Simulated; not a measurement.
# Os(0001) / 4.5 Å / 2 layers Ru(0001) / 4.5 Å / Os(0001) under bias, part 2 of 2

How does Os(0001) / 4.5 Å / 2 layers Ru(0001) / 4.5 Å / Os(0001) conduct as the bias rises, and where does the voltage fall?

unnamed code; plane-wave DFT, PBE, PAW files; density and current solved under bias between two reservoirs (Landauer), atoms on ideal sites; PAW set soft_1.

So far. Step 2 (With a voltage probe of 50 meV): The biased cycles converged, and the potential of a lead differs from one period to the next by at most 78 meV, more than the few hundredths of an eV wanted.

### Step 3. Coherent transport alone

The probe is taken away, which leaves coherent transport: elastic scattering and the film's resonances stay, the loss of phase and energy in the film goes, and states bound in the film are filled by rule, by the side they lie on.

input.yaml

```yaml
crystal:
  lattice:
    - [2.7341, 0.0, 0.0]
    - [-1.36705, 2.3678000565, 0.0]
    - [0.0, 0.0, 72.6135584784]
  atoms:
    - { symbol: Os, position: [0.3333333333, 0.6666666667, 0.0964007294] }
    - { symbol: Os, position: [0.6666666667, 0.3333333333, 0.1261451744] }
    - { symbol: Os, position: [0.3333333333, 0.6666666667, 0.1558896195] }
    - { symbol: Os, position: [0.6666666667, 0.3333333333, 0.1856340645] }
    - { symbol: Os, position: [0.3333333333, 0.6666666667, 0.2153785096] }
    - { symbol: Os, position: [0.6666666667, 0.3333333333, 0.2451229546] }
    - { symbol: Os, position: [0.3333333333, 0.6666666667, 0.2748673997] }
    - { symbol: Os, position: [0.6666666667, 0.3333333333, 0.3046118447] }
    - { symbol: Os, position: [0.3333333333, 0.6666666667, 0.3343562898] }
    - { symbol: Os, position: [0.6666666667, 0.3333333333, 0.3641007348] }
    - { symbol: Os, position: [0.3333333333, 0.6666666667, 0.3938451799] }
    - { symbol: Os, position: [0.6666666667, 0.3333333333, 0.4235896249] }
    - { symbol: Ru, position: [0.3333333333, 0.6666666667, 0.4855615224] }
    - { symbol: Ru, position: [0.6666666667, 0.3333333333, 0.5144384776] }
    - { symbol: Os, position: [0.6666666667, 0.3333333333, 0.5764103751] }
    - { symbol: Os, position: [0.3333333333, 0.6666666667, 0.6061548201] }
    - { symbol: Os, position: [0.6666666667, 0.3333333333, 0.6358992652] }
    - { symbol: Os, position: [0.3333333333, 0.6666666667, 0.6656437102] }
    - { symbol: Os, position: [0.6666666667, 0.3333333333, 0.6953881553] }
    - { symbol: Os, position: [0.3333333333, 0.6666666667, 0.7251326003] }
    - { symbol: Os, position: [0.6666666667, 0.3333333333, 0.7548770454] }
    - { symbol: Os, position: [0.3333333333, 0.6666666667, 0.7846214904] }
    - { symbol: Os, position: [0.6666666667, 0.3333333333, 0.8143659355] }
    - { symbol: Os, position: [0.3333333333, 0.6666666667, 0.8441103805] }
    - { symbol: Os, position: [0.6666666667, 0.3333333333, 0.8738548256] }
    - { symbol: Os, position: [0.3333333333, 0.6666666667, 0.9035992706] }
kpoints:
  mp_grid: { grid: [8, 8, 1] }
hamiltonian:
  xc: pbe
  pseudopotentials: { kind: paw, paw: { folder: soft_1 } }
scf:
  occupations: { method: fermi_dirac, width: 0.1 }
  max_iter: 80
output:
  current_voltage:
    leads: [[5, 7], [19, 21]]
    bias: [0.5]
    kmesh: [16, 16]
    de: 0.036
    electrode_ends: [11, 14]
  write_potential: true
  write_density: true
  volumetric_format: npy
```

Launch:

```console
dft run input.yaml --threads 4 --pin off --max-ram 15360MiB --backend cpu --events-out ev --progress --plain --runs-dir out
```

Numbers of over 12 decimals in the logs are rounded to 6 here.

What it wrote:

```text
[...]
Crystal: 26 atoms, lattice volume = 470.086 Å³
Basis set: ecut = 420 eV, 9237 PW (Γ)
Bands: 250, of which v1, the nominal top of the filled ones, is band 208 counted from 1 (207 counted from 0)
Symmetry: 6 space group operations
[...]
k-points: 10 of 64 (time reversal used)
[...]
SCF iter   1: F=—  HF=-285020.684045 eV  |F-HF|=—  |Δ(HF+E_count)|=         —  Δρ=7.04e-2  dr2=6.11e2  ethr=3.10e-3  ⟨swp⟩=7.0  Hψ=9687  notcnv=0  defer=14
[...]
SCF iter  12: F=-285013.237561 eV  HF=-285013.237561 eV  |F-HF|=7.21e-8  |Δ(HF+E_count)|=   3.52e-8  Δρ=1.45e-6  dr2=8.34e-8  ethr=2.40e-11  ⟨swp⟩=8.6  Hψ=7063  notcnv=0
SCF 1 converged in 12 iterations: F = -285013.237561 eV  dr2 = 8.34e-8
[...]
bias +0 V, iteration  1: dr2 2.29e-1 eV, mean Fermi level 18.7222 eV
bias +0 V, iteration  2: dr2 9.61e-3 eV, mean Fermi level 18.7240 eV
bias +0 V, iteration  3: dr2 1.02e-3 eV, mean Fermi level 18.7248 eV
bias +0 V, iteration  4: dr2 8.01e-5 eV, mean Fermi level 18.7251 eV
bias +0 V, iteration  5: dr2 5.37e-6 eV, mean Fermi level 18.7252 eV
bias +0 V, iteration  6: dr2 8.15e-7 eV, mean Fermi level 18.7253 eV
bias +0 V, iteration  7: dr2 1.25e-7 eV, mean Fermi level 18.7253 eV
bias +0 V, iteration  8: dr2 1.11e-8 eV, mean Fermi level 18.7253 eV
bias +0.5 V, iteration  1: dr2 3.33e2 eV, mean Fermi level 18.7386 eV
bias +0.5 V, iteration  2: dr2 6.93e1 eV, mean Fermi level 18.7290 eV
bias +0.5 V, iteration  3: dr2 1.87e-1 eV, mean Fermi level 18.7260 eV
bias +0.5 V, iteration  4: dr2 1.24e-2 eV, mean Fermi level 18.7251 eV
bias +0.5 V, iteration  5: dr2 1.67e-3 eV, mean Fermi level 18.7253 eV
bias +0.5 V, iteration  6: dr2 4.75e-4 eV, mean Fermi level 18.7249 eV
bias +0.5 V, iteration  7: dr2 8.26e-5 eV, mean Fermi level 18.7249 eV
bias +0.5 V, iteration  8: dr2 3.37e-6 eV, mean Fermi level 18.7249 eV
bias +0.5 V, iteration  9: dr2 4.31e-7 eV, mean Fermi level 18.7249 eV
bias +0.5 V, iteration 10: dr2 5.30e-8 eV, mean Fermi level 18.7249 eV
transmission: 165 of 1650 steps passed
transmission: 330 of 1650 steps passed
[...]
transmission: 1650 of 1650 steps passed
[...]
SCF converged after 12 iterations
Free energy (F): -285013.237561 eV
[...]
Internal energy: -285012.608271 eV  (E = F + TS)
E sigma→0 (E₀):  -285012.922916 eV
Entropy (-TS):   -0.629290 eV (-24.203 meV/atom)
Fermi energy:    18.716001 eV
[...]
--- Band table (eV; the first three rows and the last of 10) ---
  k-point 0: bands = [... 204 lower, 17.3357, 17.3359, 17.3359, 17.6296, 17.6533, 17.6533, 17.6536, 17.6536, ... 38 higher]
  k-point 1: bands = [... 204 lower, 17.0569, 17.0835, 17.1987, 17.1993, 17.2591, 17.3532, 17.3549, 17.5038, ... 38 higher]
  k-point 2: bands = [... 204 lower, 17.9266, 17.9268, 17.9913, 17.9973, 18.0260, 18.0617, 18.1826, 18.2776, ... 38 higher]
  k-point 9: bands = [... 204 lower, 19.4611, 19.5141, 19.6745, 19.6907, 19.7015, 19.7117, 20.0773, 20.0774, ... 38 higher]
--- Current–voltage curve ---
[...]
electrodes : end at 30.76 and 41.86 Å
  density    : 276 bands, filled at a thermal energy of 1.000e-1 eV; current at 300 K
[...]
+0.5     2.5614e-6           3.6932e-6            2.5601e-6      4.7806e-10     +0.432           3.02e-3           69.0   10
  At 0 V the conductance is 7.4050e-6 S, 1.1438e14 S/m².
  At 0.5 V, more electrons lie in bound states, which couple to no lead and are filled by their side, than have moved since 0 V: before a thin film that holds them the field can be low. See output.current_voltage.electrode_ends.
```

Run time: 4 min. Hardware: 4 threads of Intel Xeon Platinum 8488C (Sapphire Rapids), shared host; peak memory 3.3 GiB.

Numbers from this step:

```
conductance at 0 V                        : 1.14e14 S/m²
conductance at 0 V per cell               : 0.09557 G₀
current at 0.5 V                          : 2.56e-6 A
voltage drop at 0.5 V                     : 0.4324 V
I/V at the lowest positive bias, per cell : 0.06612 G₀
```

Cell area 6.474 Å². Current through one cell, I against bias:

```csv
bias (V),"current through one cell, I (μA)"
0.000,0
0.500,2.56
```

Curves for up to five of the biases; the window between the two Fermi levels is ±V/2. Transmission per spin, zone mean against energy, zero at the mean Fermi level; read off at these points:

```csv
energy (eV),0 V,0.5 V
-0.540,-,0.141
-0.504,-,0.132
-0.468,-,0.139
-0.432,-,0.164
-0.396,-,0.149
-0.360,-,0.119
-0.324,-,0.115
-0.288,0.0606,0.0610
-0.252,0.0959,0.0376
-0.216,0.0745,0.0406
-0.180,0.0928,0.0405
-0.144,0.159,0.0668
-0.108,0.115,0.0593
-0.072,0.108,0.0756
-0.036,0.0984,0.0887
0.000,0.0858,0.0771
0.036,0.0938,0.110
0.072,0.0689,0.0672
0.108,0.0542,0.0543
0.144,0.0668,0.0724
0.180,0.0596,0.0609
0.216,0.0624,0.0613
0.252,0.0805,0.0623
0.288,0.0999,0.0609
0.324,-,0.0590
0.360,-,0.0614
0.396,-,0.0619
0.432,-,0.0692
0.468,-,0.0807
0.504,-,0.0883
0.540,-,0.0938
```

Table of open channels of the leads at 0 V, zone mean by energy, zero at the Fermi level:

```csv
energy (eV),channels left,channels right
-0.288,1.31,1.31
-0.252,1.34,1.34
-0.216,1.34,1.34
-0.180,1.24,1.24
-0.144,1.24,1.24
-0.108,1.24,1.24
-0.072,1.20,1.20
-0.036,1.20,1.20
0.000,1.20,1.20
0.036,1.19,1.19
0.072,1.21,1.21
0.108,1.21,1.21
0.144,1.17,1.17
0.180,1.17,1.17
0.216,1.12,1.12
0.252,1.12,1.12
0.288,1.14,1.14
```

The Hartree potential energy less that at 0 V, planar mean, 0.5 V oscillates, so the rows of the table below give means over windows of 2.5 Å about each position, cut where the curve ends. Its maxima inside the range that stand out by 2 % of the span (Å: eV): 6.0: 0.252, 30.8: 0.223, 35.2: 0.0237, 37.6: 0.0221, 43.1: -0.182. Its minima: 28.6: 0.188, 34.1: -0.00774, 36.5: 0.00672, 41.9: -0.216, 66.5: -0.253.

Hartree potential energy less that at 0 V, planar mean, 0.5 V against z; means over each step:

z (Å), Hartree potential energy less that at 0 V, planar mean, 0.5 V (eV) and a bar from the least value:
```
      0.0      0.029 #################
      2.5      0.120 ######################
      5.0      0.226 #############################
      7.5      0.251 ##############################
     10.0      0.250 ##############################
     12.5      0.247 ##############################
     15.0      0.242 #############################
     17.5      0.234 #############################
     20.0      0.223 ############################
     22.5      0.209 ############################
     25.0      0.196 ###########################
     27.5      0.196 ###########################
     30.0      0.209 ############################
     32.5      0.124 ######################
     35.0      0.009 ################
     37.5      0.009 ################
     40.0     -0.096 #########
     42.5     -0.194 ###
     45.0     -0.194 ###
     47.5     -0.215 ##
     50.0     -0.225 ##
     52.5     -0.229 #
     55.0     -0.237 #
     57.5     -0.243 #
     60.0     -0.248 
     62.5     -0.251 
     65.0     -0.252 
     67.5     -0.230 #
     70.0     -0.127 #######
```

The conductance at 0 V is 1.1e14 S/m², 11 % over the 1.0e14 S/m² of the last finished run.

### Step 4. Outcome

```json
{
 "conductance at 0 V, with the probe": "1.0e14 S/m²",
 "current density at 0.5 V, with the probe": "4.29e13 A/m²",
 "voltage drop at 0.5 V, with the probe": "0.427 V"
}
```

**Reading.** With the voltage probe the junction passes 4.3e13 A/m² at 0.5 V and has a conductance of 1.0e14 S/m² at 0 V. With 0.086 G0 per surface cell the junction lies between tunnelling and contact. 85.5 % of the bias falls between the cuts in the two leads at 0.5 V, the rest at the reservoirs. The leads' potential fails to repeat by up to 78 meV, more than the few hundredths of an eV wanted. On every other k-point the current with the probe differs by up to 26 % (at 0.5 V), so the mesh isn't converged. On every other k-point the current without the probe differs by up to 44 % (at 0.5 V), so the mesh isn't converged. With the voltage probe the current at 0.5 V is 1.08 times that of coherent transport alone, a difference no larger than the currents' own change on the half mesh. Spin-orbit coupling is left out, which matters for Os. Ru(0001) is stretched by 1.0 % in plane to fit Os(0001), at its own atomic volume.

[Logs are printed without paths, hosts, clocks, repeated set-up lines and the standing remarks that a program may print on its own settings, such as how far it seeks lower states.]

[Hosts, paths, dates, database ids (printed as entryN), source tags and the programs' standing remarks are cut or masked in the printed files.]
